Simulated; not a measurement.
# Molecular dynamics of generalised stacking fault on (110) of a KCl-RbCl solid solution (80 atoms), part 2 of 2

Aim: follow generalised stacking fault on (110) of a KCl-RbCl solid solution (80 atoms) for a short time with forces from DFT, then look at structure and electrons in the last frame.

Kohn-Sham DFT, PBE, PAW (set soft_2), plane waves.

The cell: 13 Rb, 40 Cl and 27 K. The host structure and its lattice constant were typed by rule, without a check against the phase diagram.

So far. Step 2 (Dynamics started at 300 K): Over the second half of 96 fs the temperature averages 122 K, rising from about 96 to 169 K (means over the first and last quarter of that half). The conserved energy stays within 0.018 meV/atom, peak to peak. From first frame to last Cl has the largest mean square displacement, 0.052 Å² at the end; the farthest move is 0.46 Å. The mean temperature of 122 K lies well off the 300 K of the input, so the thermostat hasn't yet brought the run to equilibrium.

## Step 3: Local order late in the run

The g(r) is a mean over the second half; what follows it is taken at the last frame.

Density 3.00 g/cm³, 24.80 Å³ an atom.

Mean of 14 frames. Pair distribution functions g(r), in bins of 0.2 Å:

```
r (Å)  total  Cl-Cl  Cl-K  Cl-Rb   K-K  K-Rb  Rb-Rb
 2.80   0.06   0.00  0.17   0.00  0.00  0.00   0.00
 3.00   2.48   0.00  6.19   2.37  0.00  0.00   0.00
 3.20   3.78   0.05  6.89   8.81  0.00  0.10   0.00
 3.40   1.81   0.94  2.25   3.83  0.63  0.96   0.33
 3.60   2.25   4.17  0.30   0.15  4.83  4.05   3.25
 3.80   1.66   3.12  0.04   0.00  2.87  4.10   3.44
 4.00   0.15   0.41  0.00   0.00  0.22  0.12   0.43
 4.20   0.02   0.07  0.00   0.00  0.00  0.00   0.00
 4.40   0.00   0.00  0.00   0.00  0.00  0.00   0.00
 4.60   0.01   0.03  0.00   0.00  0.00  0.00   0.00
 4.80   0.15   0.51  0.00   0.00  0.09  0.16   0.00
 5.00   1.19   2.56  0.00   0.00  2.10  2.12   2.77
 5.20   1.93   3.08  0.00   0.00  4.42  4.95   4.20
 5.40   0.96   2.08  0.00   0.00  1.87  1.63   1.72
 5.60   0.19   0.50  0.08   0.10  0.24  0.00   0.00
 5.80   0.71   0.05  1.40   1.36  0.00  0.00   0.00
 6.00   2.76   0.32  5.37   5.20  0.13  0.11   0.00
 6.20   2.87   1.17  4.52   4.85  0.83  1.47   0.47
 6.40   1.57   1.48  1.36   1.18  1.90  2.75   1.09
 6.60   0.35   0.79  0.04   0.08  0.46  0.57   0.26
 6.80   0.04   0.11  0.00   0.00  0.10  0.00   0.08
 7.00   0.04   0.12  0.00   0.00  0.06  0.00   0.11
 7.20   0.24   0.49  0.00   0.00  0.62  0.33   0.60
 7.40   0.71   1.29  0.03   0.00  1.71  0.84   3.17
 7.60   0.23   0.28  0.23   0.21  0.26  0.12   0.06
 7.80   0.95   0.37  1.53   1.99  0.11  0.08   0.00
```

Bonds by pair of elements; cutoffs follow the first minimum of g(r), held within bounds set by covalent radii, and pairs that aren't listed don't count as bonded:

```
pair A-B  cutoff (Å)  bonds  mean length (Å)  spread (Å)  shortest (Å)  B about A  A about B
    Cl-K        4.03    216             3.16       0.147          2.87        5.4          8
   Cl-Rb        3.88    104             3.24       0.108          3.04        2.6          8
```

How many atoms have how many bonded neighbours:

```
element  mean   8
     Cl     8  40
      K     8  27
     Rb     8  13
```

Bond angles, per cent of each kind in bins of 5°:

```
angle (°)  Cl-K-Cl  K-Cl-Rb  K-Cl-K  Cl-Rb-Cl  Rb-Cl-Rb
    55–60      0.0      0.4     0.2       0.0       0.0
    60–65      2.2      3.6     0.6       1.4       4.9
    65–70     16.5     17.4    15.2      18.4      19.6
    70–75     19.8     18.9    21.1      18.1      18.6
    75–80      4.0      2.5     5.5       4.7       0.0
    80–85      0.3      0.0     0.4       0.3       0.0
    85–90      0.0      0.0     0.0       0.0       0.0
    90–95      0.0      0.0     0.0       0.0       0.0
   95–100      0.5      1.1     0.4       0.5       1.0
  100–105      6.5      5.5     3.6       6.0      12.7
  105–110     16.0     17.6    17.4      18.1      21.6
  110–115     15.7     13.5    17.4      14.0      10.8
  115–120      3.7      2.3     4.7       3.6       2.9
  120–125      0.4      0.4     0.4       0.5       0.0
  125–130      0.0      0.0     0.2       0.0       0.0
  130–135      0.0      0.0     0.0       0.0       0.0
  135–140      0.0      0.0     0.0       0.0       0.0
  140–145      0.0      0.0     0.0       0.0       0.0
  145–150      0.0      0.0     0.0       0.0       0.0
  150–155      0.0      0.0     0.0       0.0       0.0
  155–160      0.0      0.0     0.0       0.0       0.0
  160–165      0.1      0.4     0.0       0.0       0.0
  165–170      0.5      2.3     1.8       1.1       1.0
  170–175      6.9      7.6     5.5       6.9       2.9
  175–180      6.8      6.5     5.7       6.3       3.9
```

Bond angles (no mean is given where the spread exceeds 20°):

```
   angle  count  mean (°)  spread (°)
 Cl-K-Cl    756         -           -
 K-Cl-Rb    524         -           -
  K-Cl-K    494         -           -
Cl-Rb-Cl    364         -           -
Rb-Cl-Rb    102         -           -
```

For some of the pairs, g(r) has its first main peak near 3.68 Å (Cl-Cl), 3.09 Å (Cl-K), 3.22 Å (Cl-Rb), 3.66 Å (K-K), 3.71 Å (K-Rb) and 3.72 Å (Rb-Rb). Counting bonds as in the table, all Cl atoms have 8, all K atoms have 8 and all Rb atoms have 8 bonded neighbours.

## Step 4: Single point at the last frame

The last frame is solved again with fuller output, to read the electronic structure of a thermally displaced geometry.

input.yaml

```yaml
crystal:
  lattice:
    - [7.3394, 0.0, 0.0]
    - [0.0, 10.37948, 0.0]
    - [0.30583, 0.0, 26.0487]
  atoms:
    - { symbol: Rb, position: [0.9731, 0.98841, 0.99768] }
    - { symbol: Cl, position: [0.23735, 0.00107, 0.09726] }
    - { symbol: K, position: [0.47488, 0.98955, 0.99928] }
    - { symbol: Cl, position: [0.72825, 0.99127, 0.0964] }
    [... 70 atom lines left out ...]
    - { symbol: K, position: [0.46235, 0.2437, 0.9008] }
    - { symbol: Cl, position: [0.71735, 0.24341, 0.99431] }
    - { symbol: K, position: [0.96264, 0.73872, 0.90127] }
    - { symbol: Cl, position: [0.19538, 0.72947, 0.99881] }
    - { symbol: Rb, position: [0.44334, 0.75396, 0.89571] }
    - { symbol: Cl, position: [0.69303, 0.74299, 0.99832] }
kpoints:
  mp_grid: { grid: [2, 1, 1] }
hamiltonian:
  xc: pbe
scf:
  occupations: { method: gaussian, width: 0.05 }
output:
  forces: true
  stress: true
  populations: true
  dos:
    method: { smearing: { sigma: 0.1 } }
    de: 0.1
    projected: { site_lists: { Cl: [Cl], K: [K], Rb: [Rb] } }
  eigenvalues: true
  write_density: true
  write_potential: true
  volumetric_format: npy
```

On the command line:

```console
dft run input.yaml --threads 8 --pin off --max-ram 15872MiB --backend cpu --events-out ev --progress --plain --runs-dir out
```

Numbers of over 12 decimals in the logs are rounded to 6 here.

The log of the run:

```text
[...]
Crystal: 80 atoms, lattice volume = 1984.368 Å³
Basis set: ecut = 420 eV, 38805 PW (Γ), exchange–correlation on 100×144×360 points (8 copies of the dense FFT grid, shifted against one another)
Bands: 400, of which v1, the nominal top of the filled ones, is band 320 counted from 1 (319 counted from 0)
Symmetry: 1 space group operations
[...]
k-points: 2
[...]
SCF iter   1: F=—  HF=-127319.930153 eV  |F-HF|=—  |Δ(HF+E_count)|=         —  Δρ=4.63e-4  dr2=9.85e-3  ethr=1.77e-3  ⟨swp⟩=10.5  Hψ=4389  notcnv=0  defer=43
[...]
SCF iter   6: F=-127319.905145 eV  HF=-127319.905145 eV  |F-HF|=2.68e-9  |Δ(HF+E_count)|=   7.39e-7  Δρ=1.74e-6  dr2=7.04e-8  ethr=1.56e-11  ⟨swp⟩=16.5  Hψ=7017  notcnv=0
SCF 1 converged in 6 iterations: F = -127319.905145 eV  dr2 = 7.04e-8
[...]
SCF converged after 6 iterations
Free energy (F): -127319.905145 eV
[...]
Internal energy: -127319.905145 eV  (E = F + TS)
E sigma→0 (E₀):  -127319.905145 eV
Fermi energy:    6.497938 eV
[...]
--- Forces (eV/Å), atoms counted from 1 ---
  atom   1  Rb    -0.04302476     0.12846392    -0.10434964
  atom   2  Cl    -0.09145626    -0.06927450     0.00338885
  atom   3  K     -0.09053497     0.15354360    -0.11906523
  atom   4  Cl    -0.01818637     0.13269848     0.10921310
  atom   5  K     -0.00933772     0.04094437    -0.00129063
  atom   6  Cl     0.02214286    -0.62220097     0.10171173
  atom   7  K      0.14234505     0.17059707    -0.12570461
  atom   8  Cl    -0.05674223     0.16357943     0.23425444
  atom   9  K     -0.02170165     0.33826382    -0.39395099
  atom  10  Cl    -0.02051915    -0.76232300    -0.36719948
  atom  11  Rb     0.14694486    -0.19982610     0.20698738
  atom  12  Cl    -0.31307190     0.14369415     0.22453877
  atom  13  K     -0.04097873     0.06541586     0.14965863
  atom  14  Cl     0.31768817    -0.04721544     0.21691290
[...]
atom  79  Rb     0.32794712    -0.26753785     0.27138053
  atom  80  Cl     0.17167261    -0.00051901    -0.04328978
  max |Σ_I F_I| component: 3.66e-5 eV/Å
--- Stress (GPa, compression-positive) ---
        5.344493       0.072411      -0.140989
        0.072411       5.293951      -0.022634
       -0.140989      -0.022634       5.193946
  P = ⅓ Tr σ = 5.2775 GPa (52.775 kbar)
--- Band table (eV) ---
[...]
--- Löwdin populations: 80 sites ---
  site symbol       q [e]
     0     Rb      8.1933
     1     Cl      7.6988
     2      K      8.2522
[...]
79     Cl      7.6990
  spilling = 0.004424 (of n_electrons = 640.000000)
```

The job ended after 40 s (8 threads of Arm Neoverse V2, shared host; peak memory 6.8 GiB; 5.1 min of CPU time).

Read from the output:

```
free energy                                      : -127319.9051 eV
free energy per atom                             : -1591.4988 eV/atom
SCF cycles                                       : 6
pressure                                         : 5.277 GPa
r.m.s. force component                           : 0.1973 eV/Å
longest force                                    : 0.8464 eV/Å
Fermi energy                                     : 6.498 eV
gap (highest filled to lowest empty level) : 5.425 eV
spilling of the projection                       : 0.004424
```

Length of the force by element:

```
element  coordination  atoms  mean length of the force (eV/Å)  spread   least   most
     Cl           all     40                            0.348   0.151  0.0905  0.846
      K           all     27                            0.242   0.118   0.042  0.520
     Rb           all     13                            0.321   0.141  0.0817  0.684
```

Löwdin charges by element (they lack the spilled electrons, 0.035 e an atom on average):

```
element  coordination  atoms  mean charge (e)  spread   least    most
     Cl           all     40           -0.699   0.001  -0.701  -0.696
      K           all     27            0.755  0.0049   0.747   0.762
     Rb           all     13            0.801  0.0058   0.790   0.811
```

States in the cell by windows of 1 eV, zero at the Fermi level; the larger projections on atomic orbitals stand beside the total:

```
from (eV)  to (eV)  total   Cl p  Rb p   K p
      -14      -13   91.4    0.6   0.2  85.3
      -13      -12    0.3    0.0   0.3   0.0
      -12      -11   76.2    1.3  73.3   0.3
      -11      -10    1.5    0.0   1.5   0.0
      -10       -6    0.0    0.0   0.0   0.0
       -6       -5    1.0    0.9   0.0   0.0
       -5       -4   87.0   81.0   0.7   0.7
       -4       -3  123.0  118.6   0.8   0.6
       -3       -2   29.0   28.5   0.1   0.1
       -2        2    0.0    0.0   0.0   0.0
        2        3    1.0    0.0   0.0   0.0
        3        4   18.1    0.3   0.0   0.0
        4        5   67.6    1.6   0.1   0.1
```

Between -26 and -14 eV lie 151 more states.

The stored curve holds about 560 of the 640 electrons; the rest, give or take the few that broadening carries across the Fermi level, lie in deeper levels below its range.

The levels nearest the highest filled one (over half full), pooled over k-points and spins:

```
level less the highest filled one (eV)  occupation
                               -0.0969           2
                               -0.0948           2
                                -0.048           2
                               -0.0221           2
                               -0.0122           2
                                     0           2
                                  5.42           0
                                  5.89           0
                                  6.00           0
                                  6.05           0
                                  6.11           0
                                  6.15           0
```

Valence density in the ca plane at fractional y = 0.747, with atoms of K and Cl and Rb within 0.2 Å of it. It is the smooth field of the valence electrons, not physical close to the nuclei.

Ten even steps from '0' (0.0 e/Å³) to '9' (4.2 e/Å³), each cell a mean:
```
00000389830000000003898300000000027984000000
00000389730000000002575100000000013542000000
00000145410001110000121000022210000110000000
21000011000013331000000000233320000000000122
33100000000023232000000000230331000000001333
13200000000023232000000000232320000000002312
23200000000013331000000000123210000000001333
32100000000001110000222100001000000000000122
11000134200000000002444200000000001342000000
00000489620000000002434310000000014885100000
00001499720000000002444310000000015997200000
00000367510000000001243100000000003775100000
00000022100000000000011000011110001221000000
11000000000023210000000000123321000000000122
33100000000133331000000000132231000000001333
23200000000231231000000000132231000000002312
33100000000133331000000000123321000000002333
32100000000012210000010000011110001210001232
10000012100000000001453100000000014652000010
00000257510000000003897300000000027994000000
```
Columns run along c (16.0 Å, from fractional 0.00 to 0.61 of the cell), rows up along a (7.3 Å). Atoms in or near the plane, at fractional coordinates: K at (0.10, 0.94), Cl at (0.19, 0.22), K at (0.10, 0.47), Cl at (0.20, 0.74), K at (0.29, 0.98), Cl at (0.40, 0.24), Rb at (0.30, 0.50), Cl at (0.39, 0.75), K at (0.49, 0.99), Cl at (0.59, 0.21), K at (0.50, 0.47), Cl at (0.59, 0.71).

Electrostatic potential energy in the ca plane at fractional y = 0.747, with atoms of K and Cl and Rb within 0.2 Å of it. With pseudopotentials it is smooth inside the atoms' cores, unlike the true potential.

Ten even steps from '0' (-50 eV) to '9' (10 eV), each cell a mean:
```
01589999999963114899999999710004899999999841
23689999999985346899999999830016899999999852
67899976789998778999999999874468999987899986
89999731269999999999755899998889999732589998
99999610048999999998411489999999998410279999
99999720159999999997300389999999998510279999
88999964589999999998411489999989999743589999
45799999999999888999866899998667899988999998
00389999999997546899999999986324799999999875
00179999999985213799999999984102689999999730
00279999999984112689999999984112689999998500
22689999999985223799999999987435899999998600
77899998899998667899999999998878999999999841
99999963358999889999866899999999999755899987
99999830027999999998412599999999997311599999
99999830027999999997200489999999997200489999
99999963358999999997311589999999998422599999
78999998889997778999755899988789999866899998
35799999999974236899999999863258999999999975
12589999999962113899999999720006899999999852
```
Columns run along c (16.0 Å, from fractional 0.29 to 0.91 of the cell; values clipped at the 3rd and 97th percentile), rows up along a (7.3 Å). Atoms in or near the plane, at fractional coordinates: K at (0.29, 0.98), Cl at (0.40, 0.24), Rb at (0.30, 0.50), Cl at (0.39, 0.75), K at (0.49, 0.99), Cl at (0.59, 0.21), K at (0.50, 0.47), Cl at (0.59, 0.71), Rb at (0.69, 0.97), Cl at (0.80, 0.22), K at (0.71, 0.50), Cl at (0.80, 0.74), K at (0.90, 0.96), Rb at (0.90, 0.44).

Mean Löwdin charges: Cl -0.70, K +0.76, Rb +0.80 e (they miss 0.44 % of the electrons, so they add up to more than the cell's charge).

Local excerpt of 14 atoms (numbers count through the whole input) about Cl10, which bears the longest force; x, y, z are measured from there.

```
atom      x      y      z  distance (Å)  bonds  Löwdin charge (e)      Fx      Fy  Fz (eV/Å)
Cl10   0.00   0.00   0.00          0.00      8              -0.70  -0.021  -0.762     -0.367
 K23   1.80   2.25  -0.35          2.90      8               0.76  -0.005  -0.083      0.121
 K21  -1.83   2.27  -0.28          2.92      8               0.76  -0.284  -0.066      0.045
 K27   1.69  -0.30   2.54          3.07      8               0.76   0.008  -0.089     -0.287
 K25  -1.97  -0.42   2.37          3.11      8               0.76   0.077   0.246     -0.145
Rb11   1.52  -0.27  -2.92          3.30      8               0.81   0.147  -0.200      0.207
Cl22  -0.20   2.45   2.34          3.39      8              -0.70   0.168  -0.213      0.018
  K9  -2.00  -0.53  -2.74          3.43      8               0.76  -0.022   0.338     -0.394
Rb15   1.76  -3.02  -0.25          3.51      8               0.80  -0.128   0.242     -0.066
 K13  -1.96  -2.99  -0.38          3.59      8               0.76  -0.041   0.065      0.150
Cl12  -3.60  -0.40  -0.36          3.64      8              -0.70  -0.313   0.144      0.225
Cl14  -0.23  -2.97   2.17          3.69      8              -0.70   0.318  -0.047      0.217
Cl12   3.74  -0.40  -0.36          3.78      8              -0.70  -0.313   0.144      0.225
 Cl6  -0.32   2.45  -2.90          3.81      8              -0.70   0.022  -0.622      0.102
```

The column of bonds counts only the pairs Cl-K within 4.03 Å, Cl-Rb within 3.88 Å; other neighbours, such as metal atoms beside each other in a compound, aren't counted, and periodic images can show an atom twice.

## Step 5: Another try, on a changed input

The input is spoilt on purpose; the run shows how that looks.

This step: Kohn-Sham DFT, PBE, PAW (set soft_2), localised support functions (low), truncated density matrix.

input.yaml, the sections that differ from step 4:

```yaml
scf:
  occupations: { method: gaussian, width: 0.05 }
  eigensolver:
    kind:
      support_functions: { accuracy: low, density_matrix: { truncated: {} } }
  mixing: { beta: 0.2 }
  max_iter: 75
output:
  forces: true
# crystal, kpoints, hamiltonian: as in step 4
```

The log of the run:

```text
Error: scf.eigensolver.kind.support_functions.density_matrix.truncated without kpoints.mp_grid.grid: [1, 1, 1] (or any other sampling of one point, a kspacing among them) — a truncated density matrix serves the zone centre alone; use one unshifted k-point, or density_matrix: full
```

The job ended after 0.01 s (8 threads; peak memory 0.15 GiB).

The input was rejected at the start.

The program's message: “Error: scf.eigensolver.kind.support_functions.density_matrix.truncated without kpoints.mp_grid.grid: [1, 1, 1] (or any other sampling of one point, a kspacing among them) — a truncated density matrix …”

The change made on purpose: support_functions.density_matrix.truncated = {}. The program stopped for the reason that it gives.

## Step 6: Outcome

```
mean temperature, second half                                : 121.9 K
temperature swing, second half                               : 30.93 K
slope of the conserved energy against time, by least squares : 0.1029 meV/atom/ps
free energy per atom                                         : -1591.4988 eV/atom
density                                                      : 3 g/cm³
pressure                                                     : 5.277 GPa
r.m.s. force component                                       : 0.1973 eV/Å
gap (highest filled to lowest empty level)             : 5.425 eV
wall time of the 2 DFT runs                                  : 5 min
```

Over the second half of 96 fs the temperature averages 122 K, rising from about 96 to 169 K (means over the first and last quarter of that half). The conserved energy stays within 0.018 meV/atom, peak to peak. The mean temperature of 122 K lies well off the 300 K of the input, so the thermostat hasn't yet brought the run to equilibrium. The run spans 0.10 ps, too short for its means to be equilibrium values. Counting bonds as in the table, all Cl atoms have 8, all K atoms have 8 and all Rb atoms have 8 bonded neighbours. Between filled and empty levels lie 5.42 eV on the run's k-points; the mesh holds the band edges only if they fold onto it, so the gap at this level can be narrower or closed, while semilocal functionals tend to narrow gaps against experiment.

What to keep in mind: The dynamics ran on a 1×1×1 mesh and the single point on 2×1×1, so their forces and energies differ by that too. The pressure of 5.3 GPa is that of one thermal frame at a volume set beforehand, without the kinetic term.

[Logs are printed without paths, hosts, clocks, repeated set-up lines and the standing remarks that a program may print on its own settings, such as how far it seeks lower states.]

[Hosts, paths, dates, database ids (printed as entryN), source tags and the programs' standing remarks are cut or masked in the printed files.]
